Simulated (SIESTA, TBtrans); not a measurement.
**1,7-heptanedithiolate between adatoms on two Pt(111) faces, 3 x 3 cell: electron transport**

Which level of theory is enough for the transmission of 1,7-heptanedithiolate between adatoms on two Pt(111) faces, 3 x 3 cell? The current runs along the third cell vector; the first and last atoms are layers of the leads.

Method: PBE, numerical atomic orbitals (DZP), PseudoDojo norm-conserving files converted to PSML; other levels are named step by step, in the first sound run; inputs show where later runs differ, in SIESTA 5.4.2 and TBtrans 5.4.2.

### 1. The starting structure

The cell holds 97 atoms: 74 Pt, 2 S, 14 H and 7 C. Its edges and angles: a = 8.422 Å, b = 8.422 Å, c = 33.391 Å, α = 90.0°, β = 90.0°, γ = 60.0°. Regions: left electrode layer, 27 atoms (27 Pt); scattering region, 43 atoms (20 Pt, 2 S, 14 H and 7 C); right electrode layer, 27 atoms (27 Pt). The structure's axis is c.

### 2. The electrode

The half-infinite leads enter through self-energies, which come from the Hamiltonian of one bulk principal layer. This run also gives the lead's Fermi level, to which the junction is matched.

ELEC.fdf reads:

```
SystemLabel ELEC
NumberOfAtoms 27
NumberOfSpecies 4
%block ChemicalSpeciesLabel
  1 78 Pt
  2 16 S
  3 1 H
  4 6 C
%endblock ChemicalSpeciesLabel
LatticeConstant 1.0 Ang
%block LatticeVectors
  8.421642 0.000000 0.000000
  4.210821 7.293356 0.000000
  0.000000 0.000000 6.876242
%endblock LatticeVectors
AtomicCoordinatesFormat Ang
%block AtomicCoordinatesAndAtomicSpecies
  0.000000 0.000000 1.146040 1
  1.403607 2.431119 1.146040 1
  2.807214 4.862237 1.146040 1
  2.807214 0.000000 1.146040 1
  4.210821 2.431119 1.146040 1
  5.614428 4.862237 1.146040 1
  5.614428 0.000000 1.146040 1
  7.018035 2.431119 1.146040 1
  8.421642 4.862237 1.146040 1
  1.403607 0.810373 3.438121 1
  2.807214 3.241491 3.438121 1
  4.210821 5.672610 3.438121 1
  4.210821 0.810373 3.438121 1
  5.614428 3.241491 3.438121 1
  7.018035 5.672610 3.438121 1
  7.018035 0.810373 3.438121 1
  8.421642 3.241491 3.438121 1
  9.825249 5.672610 3.438121 1
  2.807214 1.620746 5.730201 1
  4.210821 4.051864 5.730201 1
  5.614428 6.482983 5.730201 1
  5.614428 1.620746 5.730201 1
  7.018035 4.051864 5.730201 1
  8.421642 6.482983 5.730201 1
  8.421642 1.620746 5.730201 1
  9.825249 4.051864 5.730201 1
  11.228856 6.482983 5.730201 1
%endblock AtomicCoordinatesAndAtomicSpecies
XC.Functional GGA
XC.Authors PBE
PAO.BasisSize DZP
PAO.EnergyShift 0.01 Ry
PAO.SplitNorm 0.15
Mesh.Cutoff 300 Ry
ElectronicTemperature 300 K
Spin non-polarized
MaxSCFIterations 200
SCF.MustConverge true
SCF.DM.Tolerance 0.0001
SCF.H.Tolerance 0.001 eV
SCF.Mixer.Method Pulay
SCF.Mixer.Weight 0.05
SCF.Mixer.History 10
WriteMullikenPop 1
%block kgrid.MonkhorstPack
  4 0 0 0.0
  0 4 0 0.0
  0 0 14 0.0
%endblock kgrid.MonkhorstPack
Diag.ParallelOverK true
TS.HS.Save true
TS.DE.Save true
```

Run with:

```sh
$ OMP_NUM_THREADS=1 mpirun -n 4 siesta ELEC.fdf > dzp.lead.out
```

The program printed:

```text
[set-up: chosen lines alone; mixer, timer, moment and ruler lines and repeats of a warning are left out throughout]
                           *  WELCOME TO SIESTA  *
reinit: Reading from file ELEC.fdf
reinit: System Label: ELEC
Semicore shell(s) with  8 electrons included in the valence for Pt
%block PAO.Basis                 # Define Basis set
# WARNING: This information might be incomplete!
Pt                    5                    # Species label, number of l-shells
 n=5   0   1                         # n, l, Nzeta
   2.496
   1.000
 n=6   0   2                         # n, l, Nzeta
   6.393      4.658
   1.000      1.000
 n=5   1   1                         # n, l, Nzeta
   2.949
   1.000
 n=6   1   1                         # n, l, Nzeta
   6.393
   1.000
 n=5   2   2                         # n, l, Nzeta
   4.859      3.270
   1.000      1.000
S                     2                    # Species label, number of l-shells
 n=3   0   2                         # n, l, Nzeta
   4.449      3.085
   1.000      1.000
 n=3   1   2 P   1                   # n, l, Nzeta, Polarization, NzetaPol
   5.501      3.851
   1.000      1.000
H                     1                    # Species label, number of l-shells
 n=1   0   2 P   1                   # n, l, Nzeta, Polarization, NzetaPol
   5.233      3.529
   1.000      1.000
C                     2                    # Species label, number of l-shells
 n=2   0   2                         # n, l, Nzeta
   4.484      3.048
   1.000      1.000
 n=2   1   2 P   1                   # n, l, Nzeta, Polarization, NzetaPol
   5.436      3.692
   1.000      1.000
%endblock PAO.Basis
siesta: System type = bulk
initatomlists: Number of atoms, orbitals, and projectors:     27   513   864
redata: Spin configuration                          = none
redata: Mesh Cutoff                                 =   300.0000 Ry
redata: Max. number of SCF Iter                     =      200
Total number of electrons:   486.000000
siesta: k-grid: Number of k-points = 124
Attempting to read DM from file... Failed...
InitMesh: MESH = 80 x 80 x 72 = 460800
InitMesh: Mesh cutoff (required, used) =   300.000   303.015 Ry
[...]
iscf     Eharris(eV)        E_KS(eV)     FreeEng(eV)     dDmax    Ef(eV) dHmax(eV)
   scf:    1   -95753.290365   -95857.351664   -95857.455652  1.026063  0.475483  9.476806
   scf:    2   -95880.637842   -95869.166057   -95869.271531  0.077716  0.221653  8.496617
   scf:    3   -95938.703572   -95917.124753   -95917.252574  0.588331 -2.032562  0.092251
   scf:    4   -95917.148634   -95917.146666   -95917.274550  0.012702 -1.979829  0.131733
   scf:    5   -95917.154271   -95917.150790   -95917.279601  0.008617 -2.036327  0.030680
   scf:    6   -95917.150903   -95917.150858   -95917.279783  0.001347 -2.045029  0.013413
   scf:    7   -95917.150854   -95917.150856   -95917.279800  0.000235 -2.046617  0.009054
   scf:    8   -95917.150862   -95917.150859   -95917.279804  0.000056 -2.046877  0.008787
   scf:    9   -95917.150798   -95917.150832   -95917.279823  0.000596 -2.051331  0.001324
   scf:   10   -95917.150828   -95917.150830   -95917.279822  0.000062 -2.051872  0.000628
SCF Convergence by DM+H criterion
max |DM_out - DM_in|         :     0.0000622910
max |H_out - H_in|      (eV) :     0.0006283839
SCF cycle converged after 10 iterations
[...]
siesta: E_KS(eV) =           -95917.1508
[...]
Max    0.012779    constrained
[...]
siesta: Final energy (eV):
siesta:  Band Struct. =  -15766.396067
siesta:       Kinetic =   27343.447170
siesta:       Hartree =   14362.940932
siesta:         Edftu =       0.000000
siesta:       Eso     =       0.000000
siesta:    Ext. field =       0.000000
siesta:         Exch. =  -16389.213522
siesta:         Corr. =   -1059.550939
siesta:     Bulk bias =       0.000000
siesta:   Exch.-corr. =  -17448.764461
siesta:  Ion-electron =  -59327.868801
siesta:       Ion-ion =  -60846.905670
siesta:       Ekinion =       0.000000
siesta: D3 dispersion =       0.000000
siesta:         Total =  -95917.150830
siesta:         Fermi =      -2.051872
[...]
WARNING: BASIS_ENTHALPY and BASIS_HARRIS_ENTHALPY files are deprecated. They will be removed in future releases.
[...]
Mulliken Atomic Populations:
Atom #   charge [q] valence [e]  Species
     1     0.000399   17.999601  Pt
     2    -0.000137   18.000137  Pt
     3    -0.000137   18.000137  Pt
     4    -0.000137   18.000137  Pt
     5     0.000231   17.999769  Pt
     6    -0.000137   18.000137  Pt
     7    -0.000137   18.000137  Pt
     8    -0.000137   18.000137  Pt
     9     0.000232   17.999768  Pt
    10     0.000032   17.999968  Pt
    11    -0.000040   18.000040  Pt
    12     0.000033   17.999967  Pt
    13    -0.000039   18.000039  Pt
    14    -0.000040   18.000040  Pt
    15     0.000000   18.000000  Pt
    16     0.000032   17.999968  Pt
    17     0.000000   18.000000  Pt
    18     0.000000   18.000000  Pt
    19     0.000000   18.000000  Pt
    20     0.000000   18.000000  Pt
    21     0.000032   17.999968  Pt
    22     0.000000   18.000000  Pt
    23    -0.000040   18.000040  Pt
    24    -0.000040   18.000040  Pt
    25     0.000032   17.999968  Pt
    26    -0.000040   18.000040  Pt
    27     0.000032   17.999968  Pt
--------------------
 Total    -0.000000
[...]
Job completed
Job completed
```

Elapsed: 3.1 min, on 4 MPI ranks of Arm Neoverse V1, shared host; peak memory 1.1 GiB.

This step gave:

* free energy: -95917.2798 eV
* Fermi energy: -2.052 eV
* orbitals: 513
* largest coupling past the next principal layer: 0 eV

SIESTA lists orbital radii in bohr. The longest on the lead's atoms, 6.39 bohr, is 3.38 Å, so two such orbitals overlap up to 6.77 Å; the nearest atoms of layers two apart are 9.31 Å apart. The projectors of the pseudopotentials let the Hamiltonian reach a little farther than the overlap.

The open system couples each principal layer to its neighbours alone. The stored Hamiltonian has no element past the next layer.

### 3. The junction at zero bias, case PBE, DZP

This step: PBE, numerical atomic orbitals (DZP), PseudoDojo norm-conserving files converted to PSML; periodic run of the junction (SIESTA 5.4.2).

The junction runs as a periodic cell, and its Hamiltonian is saved for the transmission.

DEV.fdf reads:

```
SystemLabel DEV
NumberOfAtoms 97
NumberOfSpecies 4
%block ChemicalSpeciesLabel
  1 78 Pt
  2 16 S
  3 1 H
  4 6 C
%endblock ChemicalSpeciesLabel
LatticeConstant 1.0 Ang
%block LatticeVectors
  8.421642 0.000000 0.000000
  4.210821 7.293356 0.000000
  0.000000 0.000000 33.390774
%endblock LatticeVectors
AtomicCoordinatesFormat Ang
%block AtomicCoordinatesAndAtomicSpecies
  0.000000 0.000000 1.146040 1
  1.403607 2.431119 1.146040 1
  2.807214 4.862237 1.146040 1
  2.807214 0.000000 1.146040 1
  4.210821 2.431119 1.146040 1
  5.614428 4.862237 1.146040 1
  5.614428 0.000000 1.146040 1
  7.018035 2.431119 1.146040 1
  8.421642 4.862237 1.146040 1
  1.403607 0.810373 3.438121 1
  2.807214 3.241491 3.438121 1
  4.210821 5.672610 3.438121 1
  4.210821 0.810373 3.438121 1
  5.614428 3.241491 3.438121 1
  7.018035 5.672610 3.438121 1
  7.018035 0.810373 3.438121 1
  8.421642 3.241491 3.438121 1
  9.825249 5.672610 3.438121 1
  2.807214 1.620746 5.730201 1
  4.210821 4.051864 5.730201 1
  5.614428 6.482983 5.730201 1
  5.614428 1.620746 5.730201 1
  7.018035 4.051864 5.730201 1
  8.421642 6.482983 5.730201 1
  8.421642 1.620746 5.730201 1
  9.825249 4.051864 5.730201 1
  11.228856 6.482983 5.730201 1
  4.210821 2.431119 7.793074 1
  3.402268 0.858161 9.340462 2
  5.341360 0.050193 10.498309 3
[... 61 atom lines left out ...]
  5.614428 1.620746 32.244734 1
  7.018035 4.051864 32.244734 1
  8.421642 6.482983 32.244734 1
  8.421642 1.620746 32.244734 1
  9.825249 4.051864 32.244734 1
  11.228856 6.482983 32.244734 1
%endblock AtomicCoordinatesAndAtomicSpecies
XC.Functional GGA
XC.Authors PBE
PAO.BasisSize DZP
PAO.EnergyShift 0.01 Ry
PAO.SplitNorm 0.15
Mesh.Cutoff 300 Ry
ElectronicTemperature 300 K
Spin non-polarized
MaxSCFIterations 200
SCF.MustConverge true
SCF.DM.Tolerance 0.0001
SCF.H.Tolerance 0.001 eV
SCF.Mixer.Method Pulay
SCF.Mixer.Weight 0.05
SCF.Mixer.History 10
WriteMullikenPop 1
%block kgrid.MonkhorstPack
  4 0 0 0.0
  0 4 0 0.0
  0 0 2 0.0
%endblock kgrid.MonkhorstPack
%block TS.Elecs
  Left
  Right
%endblock TS.Elecs
%block TS.Elec.Left
  HS ELEC.TSHS
  chemical-potential Left
  semi-inf-direction -A3
  electrode-position 1
  bulk false
  Eta 0.0001 eV
  Out-of-core true
  tbt.Out-of-core false
%endblock TS.Elec.Left
%block TS.Elec.Right
  HS ELEC.TSHS
  chemical-potential Right
  semi-inf-direction +A3
  electrode-position end -1
  bulk false
  Eta 0.0001 eV
  Out-of-core true
  tbt.Out-of-core false
%endblock TS.Elec.Right
%block TS.ChemPots
  Left
  Right
%endblock TS.ChemPots
%block TS.ChemPot.Left
  mu V/2
  contour.eq
    begin
      C-Left
      T-Left
    end
%endblock TS.ChemPot.Left
%block TS.Contour.C-Left
  part circle
  from -120.0 eV + V/2 to -10 kT + V/2
  points 40
  method g-legendre
%endblock TS.Contour.C-Left
%block TS.Contour.T-Left
  part tail
  from prev to inf
  points 10
  method g-fermi
%endblock TS.Contour.T-Left
%block TS.ChemPot.Right
  mu -V/2
  contour.eq
    begin
      C-Right
      T-Right
    end
%endblock TS.ChemPot.Right
%block TS.Contour.C-Right
  part circle
  from -120.0 eV - V/2 to -10 kT - V/2
  points 40
  method g-legendre
%endblock TS.Contour.C-Right
%block TS.Contour.T-Right
  part tail
  from prev to inf
  points 10
  method g-fermi
%endblock TS.Contour.T-Right
TS.Elecs.Neglect.Principal true
TS.Contours.Eq.Pole 2.5 eV
%block TS.Contours.nEq
  neq
%endblock TS.Contours.nEq
%block TS.Contour.nEq.neq
  part line
  from -|V|/2 - 5 kT to |V|/2 + 5 kT
  delta 0.02 eV
  method mid-rule
%endblock TS.Contour.nEq.neq
SaveElectrostaticPotential true
DM.UseSaveDM true
SolutionMethod diagon
TS.HS.Save true
```

Run with:

```sh
$ OMP_NUM_THREADS=1 mpirun -n 4 siesta DEV.fdf > dzp.scf0.out
```

The program printed:

```text
[set-up: chosen lines alone; mixer, timer, moment and ruler lines and repeats of a warning are left out throughout]
                           *  WELCOME TO SIESTA  *
reinit: Reading from file DEV.fdf
reinit: System Label: DEV
Semicore shell(s) with  8 electrons included in the valence for Pt
# WARNING: This information might be incomplete!
siesta: System type = bulk
initatomlists: Number of atoms, orbitals, and projectors:     97  1593  2530
redata: Spin configuration                          = none
redata: Mesh Cutoff                                 =   300.0000 Ry
redata: Max. number of SCF Iter                     =      200
Total number of electrons:  1386.000000
siesta: k-grid: Number of k-points = 23
Attempting to read DM from file... Failed...
InitMesh: MESH = 80 x 80 x 360 = 2304000
InitMesh: Mesh cutoff (required, used) =   300.000   321.258 Ry
[...]
iscf     Eharris(eV)        E_KS(eV)     FreeEng(eV)     dDmax    Ef(eV) dHmax(eV)
   scf:    1  -260868.769081  -263498.956903  -263499.232208  1.711781  0.280003116.682954
   scf:    2  -220632.367210  -252120.856331  -252120.965316  2.042311 -1.575776347.289674
   scf:    3  -256844.968980  -263962.095156  -263962.390891  1.816760 -1.009281101.786760
   scf:    4  -263706.277744  -264543.466285  -264543.702822  0.312011 -1.613756 30.090903
   scf:    5  -264813.854888  -264745.864163  -264746.173035  0.185552 -2.060041 15.335248
   scf:    6  -264716.364100  -264743.636803  -264743.951992  0.029004 -2.128930 20.640810
   scf:    7  -264500.659637  -264708.760439  -264709.070426  0.862612 -3.208733 18.598963
   scf:    8  -264668.178718  -264688.893544  -264689.200088  0.063875 -3.249115 19.973278
   scf:    9  -264824.370542  -264827.715344  -264828.067971  0.790554 -3.355499 10.744841
   scf:   10  -264831.584025  -264830.512223  -264830.856840  0.016305 -3.341973  8.023811
   scf:   11  -264833.581898  -264832.269686  -264832.611652  0.023236 -3.333508  6.048252
   scf:   12  -264835.308162  -264835.038834  -264835.383538  0.046503 -3.369468  3.713561
   scf:   13  -264833.538863  -264835.898873  -264836.239365  0.028882 -3.403158  2.975885
   scf:   14  -264837.193073  -264836.715547  -264837.057817  0.012653 -3.380138  1.109349
   scf:   15  -264837.017282  -264836.929675  -264837.273245  0.008806 -3.343136  0.550213
   scf:   16  -264837.018755  -264836.988935  -264837.334028  0.008069 -3.319425  0.362522
   scf:   17  -264836.992686  -264836.998548  -264837.344313  0.003320 -3.316734  0.275042
   scf:   18  -264837.002159  -264837.003543  -264837.349416  0.001536 -3.316958  0.158420
   scf:   19  -264837.007758  -264837.006156  -264837.352272  0.001430 -3.312882  0.086148
   scf:   20  -264837.009949  -264837.008316  -264837.354775  0.001145 -3.306682  0.088462
   scf:   21  -264837.011051  -264837.010271  -264837.357263  0.002445 -3.301212  0.090443
   scf:   22  -264837.011929  -264837.011347  -264837.358712  0.001219 -3.296156  0.033365
   scf:   23  -264837.011724  -264837.011651  -264837.359406  0.001330 -3.293593  0.014269
   scf:   24  -264837.011619  -264837.011643  -264837.359468  0.000265 -3.293258  0.009304
   scf:   25  -264837.011593  -264837.011623  -264837.359506  0.000238 -3.293121  0.007953
   scf:   26  -264837.011674  -264837.011652  -264837.359562  0.000208 -3.292967  0.005394
   scf:   27  -264837.011623  -264837.011639  -264837.359587  0.000200 -3.292654  0.002276
   scf:   28  -264837.011652  -264837.011646  -264837.359593  0.000065 -3.292628  0.002760
   scf:   29  -264837.011635  -264837.011641  -264837.359596  0.000031 -3.292564  0.001660
   scf:   30  -264837.011635  -264837.011638  -264837.359598  0.000024 -3.292591  0.001781
   scf:   31  -264837.011636  -264837.011637  -264837.359599  0.000036 -3.292655  0.002118
   scf:   32  -264837.011601  -264837.011619  -264837.359602  0.000069 -3.292611  0.000794
SCF Convergence by DM+H criterion
max |DM_out - DM_in|         :     0.0000686950
max |H_out - H_in|      (eV) :     0.0007935225
SCF cycle converged after 32 iterations
[...]
siesta: E_KS(eV) =          -264837.0116
[...]
Max    1.447002    constrained
[...]
[... cut ...]
[...]
siesta: Final energy (eV):
siesta:  Band Struct. =  -45228.854591
siesta:       Kinetic =   76150.353701
siesta:       Hartree = 1250971.734387
siesta:         Edftu =       0.000000
siesta:       Eso     =       0.000000
siesta:    Ext. field =       0.000000
siesta:         Exch. =  -45564.892056
siesta:         Corr. =   -2954.625084
siesta:     Bulk bias =       0.000000
siesta:   Exch.-corr. =  -48519.517139
siesta:  Ion-electron =-2588283.604788
siesta:       Ion-ion = 1044844.022220
siesta:       Ekinion =       0.000000
siesta: D3 dispersion =       0.000000
siesta:         Total = -264837.011619
siesta:         Fermi =      -3.292611
[...]
WARNING: BASIS_ENTHALPY and BASIS_HARRIS_ENTHALPY files are deprecated. They will be removed in future releases.
[...]
dhscf: Vacuum level (max, mean) =    1.771448    1.151191 eV
[...]
Job completed
Job completed
```

The job ended after 62 min (4 MPI ranks; peak memory 1.9 GiB).

Numbers from this step:

```yaml
free_energy: -264837.3596 eV
fermi_energy: -3.293 eV
orbitals: 1593
```

This run is periodic; the leads' self-energies come in only at the next step. The largest force on an atom between the electrode layers is 1.7 eV/Å, so this geometry lies well off its minimum at this level.

(Continued in part 2 of 2.)

[Logs are printed without paths, hosts, clocks, repeated set-up lines and the standing remarks that a program may print on its own settings, such as how far it seeks lower states.]

[Hosts, paths, dates, database ids (printed as entryN), source tags and the programs' standing remarks are cut or masked in the printed files.]

[The hand estimate by Mott's formula is printed only where it lies within 25 % of the full integral.]
